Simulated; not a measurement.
**Scatterers in a linear Pt chain**

Aim: how strongly do single defects scatter electrons in this chain?

Program: an electronic-structure code. Level of theory: DFT LDA, plane waves, PAW; relaxation of a chain's period, in the first sound run; inputs show where later runs differ. Results are calculated unless marked as measured.

## 1. Starting point

The cell holds 1 atom: 1 Pt. Cell: a = 7.500 Å, b = 7.500 Å, c = 2.530 Å, α = 90.0°, β = 90.0°, γ = 90.0°. Vacuum lies along a and b. The structure's axis is c.

## 2. Relaxation of atoms and period

Band widths follow the bond lengths, so the chain is relaxed first. The atoms and the third cell vector are free; the box across stays fixed as vacuum. Moments are seeded so that a magnetic state can form if it lies lower. A Fermi-Dirac smearing is set since the result may be a metal. The pressure printed is a third of the stress's trace over the whole box, vacuum included; only the stress along the axis is relaxed.

input.yaml

```yaml
crystal:
  lattice:
    - [7.5, 0.0, 0.0]
    - [0.0, 7.5, 0.0]
    - [0.0, 0.0, 2.5296]
  atoms:
    - { symbol: Pt, position: [0.5, 0.5, 0.0], spin: 0.6 }
magnetization:
  spin_polarized: true
kpoints:
  mp_grid: { grid: [1, 1, 32] }
scf:
  occupations: { method: fermi_dirac, width: 0.05 }
hamiltonian:
  xc: lda
relax:
  cell: { fix: [a, b, alpha, beta, gamma] }
  max_steps: 60
```

The run is started by

```bash
> dft run input.yaml --threads 4 --pin off --max-ram 8192MiB --backend cpu --events-out ev --progress --plain --runs-dir out
```

Numbers of over 12 decimals in the logs are rounded to 6 here.

Output:

```text
Engine: dft, x86_64-unknown-linux-gnu
Pseudopotentials: kind: paw
Pseudopotential: Pt, paw, valence charge 18, recommended cutoff 420 eV (normal), Pt.paw
Functional definition: SPW92
  exchange = slater_x
  correlation = pw_c
Crystal: 1 atoms, lattice volume = 142.290 Å³
Basis set: ecut = 420 eV, 2777 PW (Γ)
Bands: 14, of which v1, the nominal top of the filled ones, is band 9 counted from 1 (8 counted from 0)
Symmetry: 16 space group operations
Space group: P4/mmm (ITA 123), of the structure as read, at distance tolerance 5.2e-5 Å
Magnetic group: BNS 123.339 (UNI 999), of the structure as read, at distance tolerance 5.2e-5 Å
k-points: 17 of 32
Non-local potential: Pt, projectors of the file, l = 0: 3, l = 1: 2, l = 2: 2, l = 3: 1
PAW form: soft (Blöchl's): semilocal exchange-correlation on the pseudo side does not see the compensation charge
PAW frozen core: Pt, regenerated for the run's functional, and the local potential with it (the file was generated under x = pbe(κ = 0.804, μ = 0.219515), c = pbe(β = 0.066725))
PAW one-centre angular grid: Pt, 590 points (default); XC on 64 Gauss nodes
Initial density: superposition of atomic densities (neutral atoms: chi_scale 0, normalization atom)
Starting moments: Σ|m| = 0.6 μB on 1 of 1 site
Initial wavefunctions: pseudopotential atomic-orbital guess
Functional: x = slater, c = lda
SCF iter   1: F=—  HF=-12241.059229 eV  |F-HF|=—  |Δ(HF+E_count)|=         —  Δρ=1.23e-2 (↑1.23e-2 ↓1.19e-2)  dr2=5.79e-1  dr2_m=6.48e-3  M=0.539 μB ∫|m|=0.540 μB  β_m=0.30  ethr=3.10e-3  ⟨swp⟩=5.3  Hψ=2352  notcnv=0
Mixer restart at iter 1: flushing history
preconditioner: auto → LDOS  [metal: Δε(μ)=0.046 eV  Ē_g=7.497 eV  σ=0.050 eV  W_gap=0.22  n_scr=20 (ndim 8)  ℏωp=9.8 eV  f_vac=0.709  D(μ)=3.64/eV (n_scr^D=20)]
spin=Collinear: LDOS preconditioning applied to the charge; magnetization (m = ρ↑ − ρ↓) channel mixes plain (no charge-response kernel on spin).
SCF iter   2: F=—  HF=-12241.099980 eV  |F-HF|=—  |Δ(HF+E_count)|=   4.08e-2  Δρ=7.41e-3 (↑7.41e-3 ↓7.34e-3)  dr2=1.77e-1  dr2_m=4.33e-3  M=0.520 μB ∫|m|=0.521 μB  β_m=0.49  ethr=3.10e-3  ⟨swp⟩=1.6  Hψ=789  notcnv=0
SCF iter   3: F=—  HF=-12241.242474 eV  |F-HF|=—  |Δ(HF+E_count)|=         —  Δρ=5.89e-3 (↑5.51e-3 ↓5.89e-3)  dr2=1.00e-2  dr2_m=3.49e-2  M=0.214 μB ∫|m|=0.214 μB  β_m=0.49  ethr=9.81e-4  ⟨swp⟩=2.1  Hψ=808  notcnv=0  defer=10
Mixer restart at iter 3: flushing history
SCF iter   4: F=—  HF=-12241.255600 eV  |F-HF|=—  |Δ(HF+E_count)|=   1.31e-2  Δρ=4.08e-3 (↑4.08e-3 ↓3.74e-3)  dr2=2.55e-3  dr2_m=1.79e-2  M=0.146 μB ∫|m|=0.146 μB  β_m=0.74  ethr=5.57e-5  ⟨swp⟩=2.9  Hψ=972  notcnv=0  defer=10
SCF iter   5: F=—  HF=-12241.265123 eV  |F-HF|=—  |Δ(HF+E_count)|=   9.52e-3  Δρ=8.47e-4 (↑4.82e-4 ↓8.47e-4)  dr2=1.10e-3  dr2_m=2.46e-4  M=0.025 μB ∫|m|=0.025 μB  β_m=0.71  ethr=1.42e-5  ⟨swp⟩=2.0  Hψ=918  notcnv=0  defer=10
SCF iter   6: F=—  HF=-12241.264717 eV  |F-HF|=—  |Δ(HF+E_count)|=   4.06e-4  Δρ=3.48e-4 (↑1.14e-4 ↓3.48e-4)  dr2=3.01e-5  dr2_m=5.91e-5  M=0.011 μB ∫|m|=0.011 μB  β_m=0.85  ethr=6.09e-6  ⟨swp⟩=2.6  Hψ=830  notcnv=0  defer=10
SCF iter   7: F=—  HF=-12241.264816 eV  |F-HF|=—  |Δ(HF+E_count)|=   9.92e-5  Δρ=8.34e-5 (↑7.42e-5 ↓8.34e-5)  dr2=2.96e-6  dr2_m=6.88e-6  M=0.003 μB ∫|m|=0.003 μB  β_m=0.84  ethr=1.67e-7  ⟨swp⟩=2.4  Hψ=785  notcnv=0  defer=10
SCF iter   8: F=—  HF=-12241.264816 eV  |F-HF|=—  |Δ(HF+E_count)|=   3.73e-7  Δρ=1.12e-5 (↑5.54e-6 ↓1.12e-5)  dr2=2.09e-7  dr2_m=5.29e-8  M=0.000 μB ∫|m|=0.000 μB  β_m=0.92  ethr=1.64e-8  ⟨swp⟩=2.6  Hψ=735  notcnv=0  defer=10
SCF iter   9: F=—  HF=-12241.264817 eV  |F-HF|=—  |Δ(HF+E_count)|=   5.69e-7  Δρ=3.51e-6 (↑2.90e-6 ↓3.51e-6)  dr2=8.38e-9  dr2_m=8.33e-9  M=0.000 μB ∫|m|=0.000 μB  β_m=0.92  ethr=1.16e-9  ⟨swp⟩=2.0  Hψ=707  notcnv=0  defer=10
SCF iter  10: F=—  HF=-12241.264817 eV  |F-HF|=—  |Δ(HF+E_count)|=   4.88e-9  Δρ=5.58e-7 (↑5.58e-7 ↓3.41e-7)  dr2=3.70e-10  dr2_m=1.46e-10  M=0.000 μB ∫|m|=0.000 μB  β_m=0.88  ethr=4.66e-11  ⟨swp⟩=2.4  Hψ=777  notcnv=0  defer=10
SCF iter  11: F=-12241.264817 eV  HF=-12241.264817 eV  |F-HF|=9.09e-12  |Δ(HF+E_count)|=  1.55e-10  Δρ=1.05e-7 (↑1.05e-7 ↓1.01e-7)  dr2=1.16e-11  dr2_m=5.61e-12  M=0.000 μB ∫|m|=0.000 μB  ethr=2.06e-12  ⟨swp⟩=1.0  Hψ=1377  notcnv=0
WARN: the starting moments were not kept: the SCF closed with an absolute magnetisation of 5.6e-6 μB, where they sum to 0.6 μB in size (1 site). That is at most 0.1 of that sum. Measured as dr2_m measures the in/out step, that magnetisation stands 1.1e-11 eV from none, at or under the dr2_threshold of 1.0e-7 eV: it is no larger than a step whose dr2_m would equal this threshold. The system may hold no moment; this SC [...]
SCF 1 converged in 11 iterations: F = -12241.264817 eV  dr2 = 1.16e-11
  greatest PAW one-centre occupation: 1.000 electrons in one spin orbital (limit 2), on the Pt atom at site 0 (counted from 0), in its partial waves of l = 0
relax step   1: F+E_penalty+E_count = -12241.26481701 eV  Δ(F+E_penalty+E_count) = +0.000e0 eV  max|allowed force component| = 0.000e0 eV/Å  Δτ_max = 0.0000 Å  P = -2.611 GPa  Ω = 142.290 Å³  fix = [a, b, alpha, beta, gamma]  reactions: a -0.096, b -0.096 GPa  (11 SCF iters, dr2 threshold 1.00e-7 eV, accepted)
Crystal: 1 atoms, lattice volume = 135.353 Å³
Basis set: ecut = 420 eV, 2625 PW (Γ)
Initial density: handed on by an earlier stage of this run
Starting moments: Σ|m| = 0.6 μB on 1 of 1 site; this step starts from the density that it was given
Initial wavefunctions: those handed on with the density
iter 1 solved again at ethr=2.57e-5 eV; its pass at ethr=3.10e-3 eV (dr2=4.62e-3 eV) is discarded
SCF iter   1: F=—  HF=-12241.545149 eV  |F-HF|=—  |Δ(HF+E_count)|=         —  Δρ=1.55e-3 (↑1.55e-3 ↓1.07e-3)  dr2=4.47e-3  dr2_m=1.28e-4  M=0.019 μB ∫|m|=0.019 μB  β_m=0.65  ethr=2.57e-5  ⟨swp⟩=1.6  Hψ=3419  notcnv=0
preconditioner: auto → LDOS  [metal: Δε(μ)=0.019 eV  Ē_g=8.045 eV  σ=0.050 eV  W_gap=0.10  n_scr=8 (ndim 8)  ℏωp=10.1 eV  f_vac=0.710  D(μ)=1.64/eV (n_scr^D=8)]
spin=Collinear: LDOS preconditioning applied to the charge; magnetization (m = ρ↑ − ρ↓) channel mixes plain (no charge-response kernel on spin).
SCF iter   2: F=—  HF=-12241.542833 eV  |F-HF|=—  |Δ(HF+E_count)|=   2.32e-3  Δρ=5.55e-4 (↑5.55e-4 ↓3.14e-4)  dr2=3.01e-4  dr2_m=8.16e-5  M=0.009 μB ∫|m|=0.009 μB  β_m=0.58  ethr=2.48e-5  ⟨swp⟩=2.7  Hψ=775  notcnv=0
[...]
iter 6 did not close the SCF: its close was put off for a magnetic moment that had not settled (scf_convergence_deferred on its scf_iter line)
SCF iter   6: F=-12241.633604 eV  HF=-12241.633604 eV  |F-HF|=4.73e-10  |Δ(HF+E_count)|=   1.07e-8  Δρ=5.97e-7 (↑5.97e-7 ↓3.41e-7)  dr2=1.56e-10  dr2_m=1.77e-10  M=0.000 μB ∫|m|=0.000 μB  β_m=0.90  ethr=1.34e-10  ⟨swp⟩=2.0  Hψ=1529  notcnv=0
SCF iter   7: F=-12241.633604 eV  HF=-12241.633604 eV  |F-HF|=6.55e-11  |Δ(HF+E_count)|=  5.69e-10  Δρ=1.57e-7 (↑1.19e-7 ↓1.57e-7)  dr2=8.02e-11  dr2_m=4.93e-12  M=0.000 μB ∫|m|=0.000 μB  ethr=1.00e-12  ⟨swp⟩=1.0  Hψ=1380  notcnv=0
the starting moments were not kept: the SCF closed with an absolute magnetisation of 1.3e-6 μB, where they sum to 0.6 μB in size (1 site). That is at most 0.1 of that sum. Measured as dr2_m measures the in/out step, that magnetisation stands 7.9e-13 eV from none, at or under the dr2_threshold of 1.0e-7 eV: it is no larger than a step whose dr2_m would equal this threshold.
SCF 3 converged in 7 iterations: F = -12241.633604 eV  dr2 = 8.02e-11
relax step   3: F+E_penalty+E_count = -12241.63360429 eV  Δ(F+E_penalty+E_count) = -9.079e-2 eV  max|allowed force component| = 0.000e0 eV/Å  Δτ_max = 0.0000 Å  P = +0.352 GPa  Ω = 128.417 Å³  energy of the carried Pulay correction = +9.316e-4 eV  fix = [a, b, alpha, beta, gamma]  reactions: a -0.095, b -0.095 GPa  (7 SCF iters, dr2 threshold 1.00e-7 eV, accepted)
[...]
relax step   4: F+E_penalty+E_count = -12241.63743877 eV  Δ(F+E_penalty+E_count) = -3.834e-3 eV  max|allowed force component| = 0.000e0 eV/Å  Δτ_max = 0.0000 Å  P = -0.176 GPa  Ω = 129.854 Å³  energy of the carried Pulay correction = +8.344e-4 eV  fix = [a, b, alpha, beta, gamma]  reactions: a -0.096, b -0.096 GPa  (7 SCF iters, dr2 threshold 1.00e-7 eV, accepted)
[...]
relax step   5: F+E_penalty+E_count = -12241.63779677 eV  Δ(F+E_penalty+E_count) = -3.580e-4 eV  max|allowed force component| = 0.000e0 eV/Å  Δτ_max = 0.0000 Å  P = -0.066 GPa  Ω = 129.540 Å³  energy of the carried Pulay correction = +8.556e-4 eV  fix = [a, b, alpha, beta, gamma]  reactions: a -0.096, b -0.096 GPa  (5 SCF iters, dr2 threshold 1.00e-7 eV, accepted)
Initial wavefunctions: pseudopotential atomic-orbital guess (no wavefunctions were taken with the density)
iter 1 solved again at ethr=2.58e-7 eV; its pass at ethr=3.10e-3 eV (dr2=4.65e-5 eV) is discarded
SCF iter   1: F=—  HF=-12241.636907 eV  |F-HF|=—  |Δ(HF+E_count)|=         —  Δρ=7.17e-5 (↑7.17e-5 ↓7.17e-5)  dr2=4.77e-6  dr2_m=4.01e-11  M=0.000 μB ∫|m|=0.000 μB  β_m=0.65  ethr=2.58e-7  ⟨swp⟩=3.2  Hψ=3960  notcnv=0
preconditioner: auto → LDOS  [metal: Δε(μ)=0.073 eV  Ē_g=8.588 eV  σ=0.050 eV  W_gap=0.33  n_scr=8 (ndim 8)  ℏωp=10.3 eV  f_vac=0.711  D(μ)=1.55/eV (n_scr^D=8)]
spin=Collinear: LDOS preconditioning applied to the charge; magnetization (m = ρ↑ − ρ↓) channel mixes plain (no charge-response kernel on spin).
SCF iter   2: F=—  HF=-12241.636909 eV  |F-HF|=—  |Δ(HF+E_count)|=   1.65e-6  Δρ=2.29e-5 (↑2.29e-5 ↓2.29e-5)  dr2=3.84e-7  dr2_m=5.49e-12  M=0.000 μB ∫|m|=0.000 μB  β_m=0.58  ethr=2.65e-8  ⟨swp⟩=2.2  Hψ=766  notcnv=0
SCF iter   3: F=—  HF=-12241.636909 eV  |F-HF|=—  |Δ(HF+E_count)|=   2.29e-7  Δρ=5.22e-6 (↑5.22e-6 ↓5.22e-6)  dr2=2.77e-8  dr2_m=4.26e-13  M=0.000 μB ∫|m|=0.000 μB  β_m=0.73  ethr=2.13e-9  ⟨swp⟩=2.0  Hψ=739  notcnv=0
SCF iter   4: F=—  HF=-12241.636909 eV  |F-HF|=—  |Δ(HF+E_count)|=   3.01e-8  Δρ=6.69e-7 (↑6.69e-7 ↓6.67e-7)  dr2=1.06e-9  dr2_m=1.15e-14  M=0.000 μB ∫|m|=0.000 μB  β_m=0.70  ethr=1.54e-10  ⟨swp⟩=2.1  Hψ=580  notcnv=0
SCF iter   5: F=—  HF=-12241.636909 eV  |F-HF|=—  |Δ(HF+E_count)|=   1.33e-9  Δρ=1.43e-7 (↑1.43e-7 ↓1.43e-7)  dr2=4.19e-11  dr2_m=6.53e-16  M=0.000 μB ∫|m|=0.000 μB  β_m=0.81  ethr=5.87e-12  ⟨swp⟩=2.5  Hψ=799  notcnv=0
SCF iter   6: F=—  HF=-12241.636909 eV  |F-HF|=—  |Δ(HF+E_count)|=  4.18e-11  Δρ=9.79e-9 (↑9.79e-9 ↓9.55e-9)  dr2=2.31e-13  dr2_m=2.82e-16  M=0.000 μB ∫|m|=0.000 μB  β_m=0.86  ethr=1.00e-12  ⟨swp⟩=1.0  Hψ=476  notcnv=0
SCF iter   7: F=-12241.636909 eV  HF=-12241.636909 eV  |F-HF|=1.82e-12  |Δ(HF+E_count)|=  3.64e-12  Δρ=2.04e-9 (↑2.03e-9 ↓2.04e-9)  dr2=1.04e-14  dr2_m=2.03e-18  M=0.000 μB ∫|m|=0.000 μB  ethr=1.00e-12  ⟨swp⟩=3.5  Hψ=1627  notcnv=0
the starting moments were not kept: the SCF closed with an absolute magnetisation of 1.2e-9 μB, where they sum to 0.6 μB in size (1 site). That is at most 0.1 of that sum. Measured as dr2_m measures the in/out step, that magnetisation stands 7.0e-19 eV from none, at or under the dr2_threshold of 1.0e-11 eV: it is no larger than a step whose dr2_m would equal this threshold.
SCF 6 converged in 7 iterations: F = -12241.636909 eV  dr2 = 1.04e-14
relax step   6: F+E_penalty+E_count = -12241.63690893 eV  Δ(F+E_penalty+E_count) = +8.878e-4 eV  max|allowed force component| = 0.000e0 eV/Å  Δτ_max = 0.0000 Å  P = -0.067 GPa  Ω = 129.540 Å³  fix = [a, b, alpha, beta, gamma]  reactions: a -0.095, b -0.095 GPa  stress off target by 1.08e-2 GPa on what of the cell is left free  SCF on the basis re-selected at this cell (its energy is not comparable with the rows above)  (7 SCF iters)
basis re-selected at this cell: Δ(F+E_penalty+E_count) = +8.878e-4 eV, ΔP = -0.000 GPa vs the last step (what re-selecting the basis moved, of the pressure what is left beyond the Pulay correction that the steps carried, after the strain that the cell walked since its last selection, with what the two solves' SCF thresholds leave and, on support functions, any second-order correction that the steps lacked; it is no measure of the basis error at this ecutwfc). The dense FFT grid was sized anew with the basis: this SCF ran on 54×54×16 points, the steps before it on 54×54×18, so part of this shift can come from that change (see relax.cell in the input reference). [rest of the remark cut]
SCF converged after 7 iterations
Magnetization: 0.0000 μB (9.0000 up, 9.0000 down)
Absolute magnetization: 0.0000 μB (∫|ρ↑−ρ↓|, with the PAW one-centre terms)
Spin contamination: 0.0000 ħ² per cell (⟨S²⟩ above its minimum at these occupations)
Per-site moments (μB) at R_I (Å): [(9.280526243062456e-10, 0.949959)]
Free energy (F): -12241.636909 eV
Harris-Foulkes:  -12241.636909 eV  (|F-HF|=1.82e-12)
Internal energy: -12241.624877 eV  (E = F + TS)
E sigma→0 (E₀):  -12241.630893 eV
Entropy (-TS):   -0.012032 eV (-12.032 meV/atom)
Fermi energy:    -2.962833 eV
--- Per-component energies (eV) ---
  E_band       = -582.534707
  E_kinetic    = 637.658816
  E_local      = -5476.805908  (includes V_loc(G=0)·N_el)
  E_nonlocal   = 209.290701
  E_hartree    = 2321.807125
  E_xc         = -256.969622
  E_vxc        = -298.236863  (∫ρ·V_xc dr)
  E_paw        = -9179.219473  (= ΣΔE_a)
  E_vpaw       = -298.055887  (= ΣTr[D̂ρ^β])
  E_aug_tail   = 0.000181  (compensation charges beyond the density's cutoff)
  E_ewald      = -497.850567
  E_core_change = 0.463869  (= ΣΔE_core)
  E_smearing   = -0.012032  (= −TS)
  E_closure    = -0.000000  (closes the sum)
  Σ components = -12241.636909   (vs F -12241.636909, Δ=0.00e0)
--- Forces (eV/Å), atoms counted from 1 ---
  atom   1  Pt    -0.00000000    -0.00000000     0.00000000
  max |Σ_I F_I| component: 5.05e-28 eV/Å
--- Stress (GPa, compression-positive) ---
       -0.094695       0.000000       0.000000
        0.000000      -0.094695       0.000000
        0.000000       0.000000      -0.010768
  P = ⅓ Tr σ = -0.0667 GPa (-0.667 kbar)
--- Relaxed structure (5 steps of the walk, 5 accepted, 1 SCFs on fresh bases) ---
  F+E_penalty+E_count = -12241.63690893 eV   max|allowed force component| = 0.000e0 eV/Å   (the final SCF, on the basis selected at the relaxed cell)
  cell:  # Å, volume = 129.5399 Å³
    - [7.5, 0.0, 0.0]
    - [0.0, 7.5, 0.0]
    - [0.0, 0.0, 2.302931]
  atoms:
    - { symbol: Pt, position: [0.500000, 0.500000, 0.0] }
```

Run time: 9.4 s. Hardware: 4 threads of Intel Xeon Platinum 8175M at 2.50GHz (Skylake/Cascade Lake), shared host; peak memory 0.43 GiB.

Relaxation path:

```
step  energy less that of the first step (eV)  largest force component (eV/Å)  pressure (GPa)  volume (Å³)
   1                                   0.0000                          0.0000           -2.61       142.29
   2                                  -0.2780                          0.0000           -1.65       135.35
   3                                  -0.3688                          0.0000            0.35       128.42
   4                                  -0.3726                          0.0000           -0.18       129.85
   5                                  -0.3730                          0.0000           -0.07       129.54
  6*                                  -0.3721                          0.0000           -0.07       129.54
```

Relaxation steps marked * repeat the geometry before them on a plane-wave basis chosen anew for their cell, so energy and pressure can jump there.

```
cell as run  before  after  change
      c (Å)   2.530  2.303  -9.0 %
```

The relaxed structure:

```xyz
1
Lattice="7.5000 0.0000 0.0000 0.0000 7.5000 0.0000 0.0000 0.0000 2.3029" Properties=species:S:1:pos:R:3
Pt    3.7500    3.7500    0.0000
```

This step gave:

```
energy at zero smearing    : -12241.6309 eV
cell length along the wire : 2.303 Å
```

The cell's length comes to 2.303 Å with no moment.

(Part 1 of 4 ends here.)

[Logs are printed without paths, hosts, clocks, repeated set-up lines and the standing remarks that a program may print on its own settings, such as how far it seeks lower states.]

[Hosts, paths, dates, database ids (printed as entryN), source tags and the programs' standing remarks are cut or masked in the printed files.]
